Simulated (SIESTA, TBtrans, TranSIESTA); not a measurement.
# Transport through two Fe(110) faces with their outer planes 4.0 Å apart, part 2 of 3

Aim: the magnetoresistance of two Fe(110) faces with their outer planes 4.0 Å apart. The current runs along the third cell vector; the first and last atoms are layers of the leads.

SIESTA 5.4.2, TranSIESTA 5.4.2 and TBtrans 5.4.2; PBE, numerical atomic orbitals (DZP), PseudoDojo norm-conserving files converted to PSML; Green functions with half-infinite leads (the session's first sound run).

So far. Step 2 (Bulk run of the lead): SIESTA lists orbital radii in bohr. The longest on the lead's atoms, 6.58 bohr, is 3.48 Å, so two such orbitals overlap up to 6.96 Å; the nearest atoms of layers two apart are 10.11 Å apart. The projectors of the pseudopotentials let the Hamiltonian reach a little farther than the overlap. Step 3 (Self-consistent junction, 0 V, case parallel): The open region is not held to a fixed charge; it ends 2.5e-4 electron under neutrality, which is small.

**4. T(E) at 0 V, case parallel**

This step: PBE, numerical atomic orbitals (DZP), PseudoDojo norm-conserving files converted to PSML; open system by non-equilibrium Green functions (TBtrans 5.4.2).

With the Hamiltonian fixed, the transmission follows on an energy grid along the real axis; no further self-consistency is needed.

File TBT.fdf:

```
TS.Voltage 0 eV
%block TBT.k
  18 0 0 0.0
  0 20 0 0.0
  0 0 1 0.0
%endblock TBT.k
%block TBT.Contour.line
  from -1.02 eV to 1.02 eV
  delta 0.04 eV
  method mid-rule
%endblock TBT.Contour.line
TBT.T.Bulk true
TBT.DOS.Gf true
TBT.T.Eig 0
TBT.Elecs.Eta 0.0001 eV
%include DEV.fdf
```

On the command line:

```sh
$ OMP_NUM_THREADS=1 mpirun -n 8 tbtrans TBT.fdf > parallel.tbt0.out
```

The program printed:

```text
[set-up: chosen lines alone; mixer, timer, moment and ruler lines and repeats of a warning are left out throughout]
                           *  WELCOME TO TBtrans  *
reinit: Reading from file TBT.fdf
reinit: System Label: DEV
tbt: Number of transport k-points = 182
tbt: Electronic temperature (reference)             =  300.0000 K
tbt: No applied bias
tbt:           >> Electrodes <<
tbt: >> Left
tbt:   Chemical shift                               =    0.000000 eV
tbt:   Electronic temperature                       =  300.000000 K
tbt:   Electrode self-energy imaginary Eta          =  0.1000E-03 eV
tbt: >> Right
tbt:   Chemical shift                               =    0.000000 eV
tbt:   Electronic temperature                       =  300.000000 K
tbt:   Electrode self-energy imaginary Eta          =  0.1000E-03 eV
ts:              >> TBtrans contour <<
 Left principal cell is perfect!
 Right principal cell is perfect!
Region (4): [A]-device
  [ 5 -- 8 ]
  [ 1 -- 4 ]
  [ 5 -- 7 ]
  [ 9 -- 12 ]
  [ 6 -- 8 ]
Region (3): [TRI] device region
tbt: [memory] sum of electrode and sparse: 5.579 MB
tbt: Estimated file size of DEV.TBT_UP.nc: 8.190 MB
[...]
Currents (ensure entire Fermi function window):
Left -> Right, V [V] / I [A]:  0.00000     V /  0.00000     A
Left -> Right, V [V] / P [W]:  0.00000     V /  0.00000     W
[...]
tbt: Estimated file size of DEV.TBT_DN.nc: 8.190 MB
[...]
Currents (ensure entire Fermi function window):
Left -> Right, V [V] / I [A]:  0.00000     V /  0.00000     A
Left -> Right, V [V] / P [W]:  0.00000     V /  0.00000     W
```

Wall time 78 s (8 MPI ranks of INTEL XEON PLATINUM 8581C at 2.30GHz (Emerald Rapids), shared host); peak memory 0.47 GiB.

Numbers from this step:

```
transmission of spin up   : 0.2407
transmission of spin down : 0.08829
open channels, spin up    : 1.387
open channels, spin down  : 0.4996
conductance               : 0.1633 G₀
conductance per area      : 2.23e14 S/m²
```

Each spin. The transmission by energy, zero at the Fermi level:

```tsv
energy (eV)	up	down
-1.000	0.141	0.309
-0.960	0.156	0.289
-0.880	0.172	0.258
-0.840	0.176	0.256
-0.800	0.178	0.264
-0.720	0.197	0.267
-0.680	0.201	0.241
-0.640	0.201	0.218
-0.560	0.209	0.203
-0.520	0.211	0.194
-0.440	0.215	0.189
-0.400	0.218	0.184
-0.360	0.223	0.160
-0.280	0.223	0.148
-0.240	0.231	0.136
-0.200	0.233	0.134
-0.120	0.233	0.0951
-0.080	0.234	0.102
-0.040	0.237	0.0973
0.000	0.241	0.0883
0.040	0.243	0.0727
0.080	0.246	0.0687
0.120	0.247	0.0739
0.200	0.253	0.0792
0.240	0.264	0.0804
0.280	0.261	0.0861
0.360	0.266	0.0943
0.400	0.272	0.0986
0.440	0.274	0.0868
0.520	0.278	0.113
0.560	0.280	0.116
0.640	0.290	0.138
0.680	0.292	0.150
0.720	0.295	0.173
0.800	0.300	0.213
0.840	0.302	0.235
0.880	0.306	0.240
0.960	0.309	0.278
1.000	0.312	0.313
```

At the mean Fermi level; k in fractions of b1, b2. Transmission by k, spin up, the first 40 of 182 rows:

```tsv
k1	k2	weight	t
-0.4444	-6.88e-18	0.005556	0.1412
-0.3889	4.50e-18	0.005556	0.03058
-0.3333	-2.14e-17	0.005556	0.2756
-0.2778	4.77e-18	0.005556	0.4227
-0.2222	-3.44e-18	0.005556	0.6119
-0.1667	-1.07e-17	0.005556	0.8349
-0.1111	-1.72e-18	0.005556	0.9981
-0.05556	-8.60e-19	0.005556	0.6464
0	0	0.002778	0.575
0.5	1.63e-17	0.002778	0.06469
-0.4444	0.05	0.005556	0.04698
-0.3889	0.05	0.005556	0.08649
-0.3333	0.05	0.005556	0.1445
-0.2778	0.05	0.005556	0.3196
-0.2222	0.05	0.005556	0.4738
-0.1667	0.05	0.005556	0.6787
-0.1111	0.05	0.005556	0.9129
-0.05556	0.05	0.005556	0.9998
0	0.05	0.005556	0.927
0.05556	0.05	0.005556	0.6313
0.1111	0.05	0.005556	0.9977
0.1667	0.05	0.005556	0.9043
0.2222	0.05	0.005556	0.7068
0.2778	0.05	0.005556	0.5145
0.3333	0.05	0.005556	0.357
0.3889	0.05	0.005556	0.2303
0.4444	0.05	0.005556	4.89e-7
0.5	0.05	0.005556	0.05735
-0.4444	0.1	0.005556	0.02126
-0.3889	0.1	0.005556	0.02282
-0.3333	0.1	0.005556	0.03294
-0.2778	0.1	0.005556	0.2558
-0.2222	0.1	0.005556	0.3329
-0.1667	0.1	0.005556	0.4757
-0.1111	0.1	0.005556	0.6668
-0.05556	0.1	0.005556	0.8055
0	0.1	0.005556	0.9437
0.05556	0.1	0.005556	0.997
0.1111	0.1	0.005556	0.9999
0.1667	0.1	0.005556	0.9125
```

Mulliken DOS an atom, spin up over height of the atomic layer and energy from the Fermi level.

Values in states/eV, 22 rows by 4 columns, each cell a mean:
```
0.11 0.14 0.14 0.11
0.12 0.14 0.14 0.12
0.12 0.13 0.13 0.12
0.16 0.15 0.15 0.16
0.12 0.14 0.14 0.12
0.11 0.12 0.12 0.11
0.13 0.13 0.13 0.13
0.15 0.12 0.12 0.15
0.23 0.15 0.15 0.23
0.31 0.17 0.17 0.31
0.47 0.21 0.21 0.47
0.64 0.33 0.33 0.64
0.69 0.40 0.40 0.69
1.02 0.59 0.59 1.02
1.00 0.58 0.58 1.00
0.99 0.61 0.61 0.99
2.09 0.90 0.90 2.09
0.92 0.63 0.63 0.92
0.98 0.63 0.63 0.98
1.09 0.65 0.65 1.09
1.52 0.75 0.75 1.52
2.10 0.87 0.87 2.10
```
Columns: height of the atomic layer (Å) from 9.01 to 17.0 (not evenly spaced); rows upwards: energy from the Fermi level (eV) from -1 to 1.

At the mean Fermi level; k in fractions of b1, b2. Transmission by k, spin down, the first 40 of 182 rows:

```tsv
k1	k2	weight	t
-0.4444	-6.88e-18	0.005556	0.07265
-0.3889	4.50e-18	0.005556	2.79e-8
-0.3333	-2.14e-17	0.005556	1.30e-10
-0.2778	4.77e-18	0.005556	7.23e-11
-0.2222	-3.44e-18	0.005556	3.77e-9
-0.1667	-1.07e-17	0.005556	2.57e-6
-0.1111	-1.72e-18	0.005556	0.1821
-0.05556	-8.60e-19	0.005556	0.2198
0	0	0.002778	0.3152
0.5	1.63e-17	0.002778	0.03934
-0.4444	0.05	0.005556	0.03459
-0.3889	0.05	0.005556	2.64e-7
-0.3333	0.05	0.005556	6.83e-9
-0.2778	0.05	0.005556	4.65e-11
-0.2222	0.05	0.005556	1.33e-10
-0.1667	0.05	0.005556	5.90e-8
-0.1111	0.05	0.005556	3.38e-8
-0.05556	0.05	0.005556	0.01811
0	0.05	0.005556	0.2001
0.05556	0.05	0.005556	0.2326
0.1111	0.05	0.005556	0.04765
0.1667	0.05	0.005556	0.5816
0.2222	0.05	0.005556	1.39e-7
0.2778	0.05	0.005556	2.16e-9
0.3333	0.05	0.005556	6.09e-11
0.3889	0.05	0.005556	1.50e-9
0.4444	0.05	0.005556	2.94e-7
0.5	0.05	0.005556	0.03688
-0.4444	0.1	0.005556	1.67e-9
-0.3889	0.1	0.005556	1.66e-7
-0.3333	0.1	0.005556	3.14e-9
-0.2778	0.1	0.005556	9.19e-11
-0.2222	0.1	0.005556	9.18e-11
-0.1667	0.1	0.005556	1.01e-9
-0.1111	0.1	0.005556	6.60e-9
-0.05556	0.1	0.005556	9.25e-9
0	0.1	0.005556	2.45e-6
0.05556	0.1	0.005556	0.01347
0.1111	0.1	0.005556	0.085
0.1667	0.1	0.005556	0.342
```

Mulliken DOS an atom, spin down over height of the atomic layer and energy from the Fermi level.

Ten even steps from '0' (0.15 states/eV) to '9' (2.49 states/eV), each cell a mean:
```
1221
1221
0110
0110
0110
0000
0110
5335
4334
2442
9999
0110
0110
0110
1221
2222
2222
2332
4444
3443
3443
3443
```
Columns: height of the atomic layer (Å) from 9.01 to 17.0 (not evenly spaced); rows upwards: energy from the Fermi level (eV) from -1 to 1.

Each spin. Open channels of the lead against energy, zero at the Fermi level:

```tsv
energy (eV)	up	down
-1.000	1.78	1.57
-0.960	1.93	1.58
-0.880	1.78	1.78
-0.840	1.69	1.89
-0.800	1.69	1.92
-0.720	1.59	1.83
-0.680	1.58	1.79
-0.640	1.59	1.69
-0.560	1.58	1.48
-0.520	1.55	1.42
-0.440	1.53	1.29
-0.400	1.53	1.26
-0.360	1.51	1.13
-0.280	1.48	0.794
-0.240	1.48	0.749
-0.200	1.45	0.694
-0.120	1.40	0.577
-0.080	1.39	0.555
-0.040	1.39	0.494
0.000	1.39	0.500
0.040	1.30	0.488
0.080	1.24	0.511
0.120	1.10	0.548
0.200	0.935	0.555
0.240	0.835	0.515
0.280	0.763	0.450
0.360	0.686	0.483
0.400	0.663	0.488
0.440	0.647	0.511
0.520	0.652	0.583
0.560	0.647	0.633
0.640	0.714	0.706
0.680	0.730	0.705
0.720	0.736	0.705
0.800	0.747	0.832
0.840	0.741	1.01
0.880	0.747	1.10
0.960	0.747	1.22
1.000	0.752	1.27
```

Each spin; device region. Density of states against energy, zero at the Fermi level; read off at these points; values in states/eV:

```tsv
energy (eV)	up	down
-1.000	6.34	4.71
-0.960	5.76	4.50
-0.880	4.35	4.03
-0.840	3.99	4.25
-0.800	3.53	4.30
-0.720	3.23	5.04
-0.680	3.25	4.10
-0.640	3.14	3.64
-0.560	3.00	3.19
-0.520	2.83	2.92
-0.480	10.8	3.71
-0.440	2.82	2.87
-0.400	2.89	2.98
-0.360	3.30	2.88
-0.280	3.92	1.94
-0.240	3.69	1.44
-0.200	2.33	1.81
-0.120	2.15	1.55
-0.080	2.25	2.03
-0.040	1.85	1.52
0.000	1.54	1.24
0.040	1.30	0.982
0.080	1.29	25.2
0.120	0.999	1.40
0.200	0.764	0.966
0.240	0.807	1.01
0.280	0.616	17.2
0.360	0.529	1.10
0.400	0.535	1.20
0.440	0.489	0.943
0.520	0.451	1.16
0.560	0.448	1.07
0.640	0.542	1.46
0.680	0.720	1.21
0.720	0.546	1.44
0.800	0.520	1.99
0.840	0.487	1.99
0.880	0.523	2.06
0.960	0.506	2.67
1.000	0.505	2.62
```

The conductance is 0.163 G0. By hand: With G0 = 2e²/h = 77.48 µS, G = 0.163 × 77.48 µS = 12.7 µS, a resistance of 79.0 kΩ a cell. Per area that is a resistance of 0.00448 Ω µm².

**5. The second electrode, moments turned, case antiparallel**

This step: PBE, numerical atomic orbitals (DZP), PseudoDojo norm-conserving files converted to PSML; periodic bulk run (SIESTA 5.4.2).

System of this step: principal layer of the right lead, moments turned. The cell holds 4 atoms: 4 Fe. Cell: a = 2.830 Å, b = 2.451 Å, c = 8.004 Å, α = 90.0°, β = 90.0°, γ = 54.7°. The structure's axis is c.

With opposed moments the two leads differ, so the upper one needs an electrode run of its own, started with the moments turned.

File ELECR.fdf:

```
SystemLabel ELECR
NumberOfAtoms 4
NumberOfSpecies 1
%block ChemicalSpeciesLabel
  1 26 Fe
%endblock ChemicalSpeciesLabel
LatticeConstant 1.0 Ang
%block LatticeVectors
  2.830000 0.000000 0.000000
  1.415000 2.001112 0.000000
  0.000000 0.000000 8.004449
%endblock LatticeVectors
AtomicCoordinatesFormat Ang
%block AtomicCoordinatesAndAtomicSpecies
  0.000000 0.000000 1.000556 1
  1.415000 0.000000 3.001668 1
  0.000000 0.000000 5.002780 1
  1.415000 0.000000 7.003893 1
%endblock AtomicCoordinatesAndAtomicSpecies
%block DM.InitSpin
  1 -2.50
  2 -2.50
  3 -2.50
  4 -2.50
%endblock DM.InitSpin
XC.Functional GGA
XC.Authors PBE
PAO.BasisSize DZP
PAO.EnergyShift 0.01 Ry
PAO.SplitNorm 0.15
Mesh.Cutoff 300 Ry
ElectronicTemperature 300 K
Spin polarized
MaxSCFIterations 200
SCF.MustConverge true
SCF.DM.Tolerance 0.0001
SCF.H.Tolerance 0.001 eV
SCF.Mixer.Method Pulay
SCF.Mixer.Weight 0.05
SCF.Mixer.History 10
WriteMullikenPop 1
%block kgrid.MonkhorstPack
  10 0 0 0.0
  0 10 0 0.0
  0 0 12 0.0
%endblock kgrid.MonkhorstPack
Diag.ParallelOverK true
TS.HS.Save true
TS.DE.Save true
```

On the command line:

```sh
$ OMP_NUM_THREADS=1 mpirun -n 8 siesta ELECR.fdf > antiparallel.lead2.out
```

The program printed:

```text
[set-up: chosen lines alone; mixer, timer, moment and ruler lines and repeats of a warning are left out throughout]
                           *  WELCOME TO SIESTA  *
reinit: Reading from file ELECR.fdf
reinit: System Label: ELECR
Semicore shell(s) with  8 electrons included in the valence for Fe
# WARNING: This information might be incomplete!
siesta: System type = bulk
initatomlists: Number of atoms, orbitals, and projectors:      4    76    72
redata: Spin configuration                          = collinear
redata: Mesh Cutoff                                 =   300.0000 Ry
redata: Max. number of SCF Iter                     =      200
Total number of electrons:    64.000000
siesta: k-grid: Number of k-points = 660
Attempting to read DM from file... Failed...
InitMesh: MESH = 30 x 24 x 90 = 64800
InitMesh: Mesh cutoff (required, used) =   300.000   349.401 Ry
[...]
iscf     Eharris(eV)        E_KS(eV)     FreeEng(eV)     dDmax    Ef(eV) dHmax(eV)
   scf:    1   -13587.598270   -13626.708200   -13626.715272  0.474658 -2.174536 11.380118
   scf:    2   -13632.696715   -13629.777275   -13629.784770  0.044209 -2.543210  9.797230
   scf:    3   -13640.472499   -13638.538029   -13638.548880  0.238982 -4.840725  0.712917
   scf:    4   -13638.372271   -13638.536126   -13638.547035  0.026320 -4.555939  0.978657
   scf:    5   -13638.732882   -13638.636087   -13638.645500  0.027529 -4.647615  0.367879
   scf:    6   -13638.660995   -13638.650570   -13638.659930  0.008318 -4.703955  0.124083
   scf:    7   -13638.653849   -13638.652412   -13638.661772  0.003620 -4.722478  0.058964
   scf:    8   -13638.653070   -13638.652912   -13638.662246  0.004819 -4.739689  0.028394
   scf:    9   -13638.653044   -13638.652988   -13638.662306  0.000361 -4.735526  0.012166
   scf:   10   -13638.653042   -13638.653020   -13638.662318  0.000321 -4.731842  0.004528
   scf:   11   -13638.653000   -13638.653013   -13638.662316  0.000208 -4.733987  0.007823
   scf:   12   -13638.653075   -13638.653046   -13638.662323  0.000255 -4.730601  0.000998
   scf:   13   -13638.653040   -13638.653043   -13638.662323  0.000031 -4.730790  0.001362
   scf:   14   -13638.653056   -13638.653049   -13638.662323  0.000085 -4.730816  0.000511
SCF Convergence by DM+H criterion
max |DM_out - DM_in|         :     0.0000852387
max |H_out - H_in|      (eV) :     0.0005111139
SCF cycle converged after 14 iterations
[...]
siesta: E_KS(eV) =           -13638.6530
[...]
Max    0.004142    constrained
[...]
siesta: Final energy (eV):
siesta:  Band Struct. =   -2333.618778
siesta:       Kinetic =    6268.909379
siesta:       Hartree =    3331.645156
siesta:         Edftu =       0.000000
siesta:       Eso     =       0.000000
siesta:    Ext. field =       0.000000
siesta:         Exch. =   -1830.846901
siesta:         Corr. =    -105.093304
siesta:     Bulk bias =       0.000000
siesta:   Exch.-corr. =   -1935.940205
siesta:  Ion-electron =  -13322.237882
siesta:       Ion-ion =   -7981.029498
siesta:       Ekinion =       0.000000
siesta: D3 dispersion =       0.000000
siesta:         Total =  -13638.653049
siesta:         Fermi =      -4.730816
[...]
WARNING: BASIS_ENTHALPY and BASIS_HARRIS_ENTHALPY files are deprecated. They will be removed in future releases.
[...]
Mulliken Atomic Populations:
Atom #   charge [q] valence [e]      Sz [e]  Species
     1     0.000000   16.000000   -2.182272  Fe
     2     0.000000   16.000000   -2.182272  Fe
     3    -0.000000   16.000000   -2.182273  Fe
     4    -0.000000   16.000000   -2.182272  Fe
-------------------------------------------
 Total     0.000000               -8.729088
[...]
Job completed
Job completed
```

The job ended after 15 s (8 MPI ranks; peak memory 1.4 GiB).

This step gave:

```
orbitals : 76
```

Mulliken moment by atom:

```tsv
atom	Mulliken moment (μB)
Fe1	-2.18
Fe2	-2.18
Fe3	-2.18
Fe4	-2.18
```

[end of part 2 of 3]

[Logs are printed without paths, hosts, clocks, repeated set-up lines and the standing remarks that a program may print on its own settings, such as how far it seeks lower states.]

[Hosts, paths, dates, database ids (printed as entryN), source tags and the programs' standing remarks are cut or masked in the printed files.]

[The hand estimate by Mott's formula is printed only where it lies within 25 % of the full integral.]
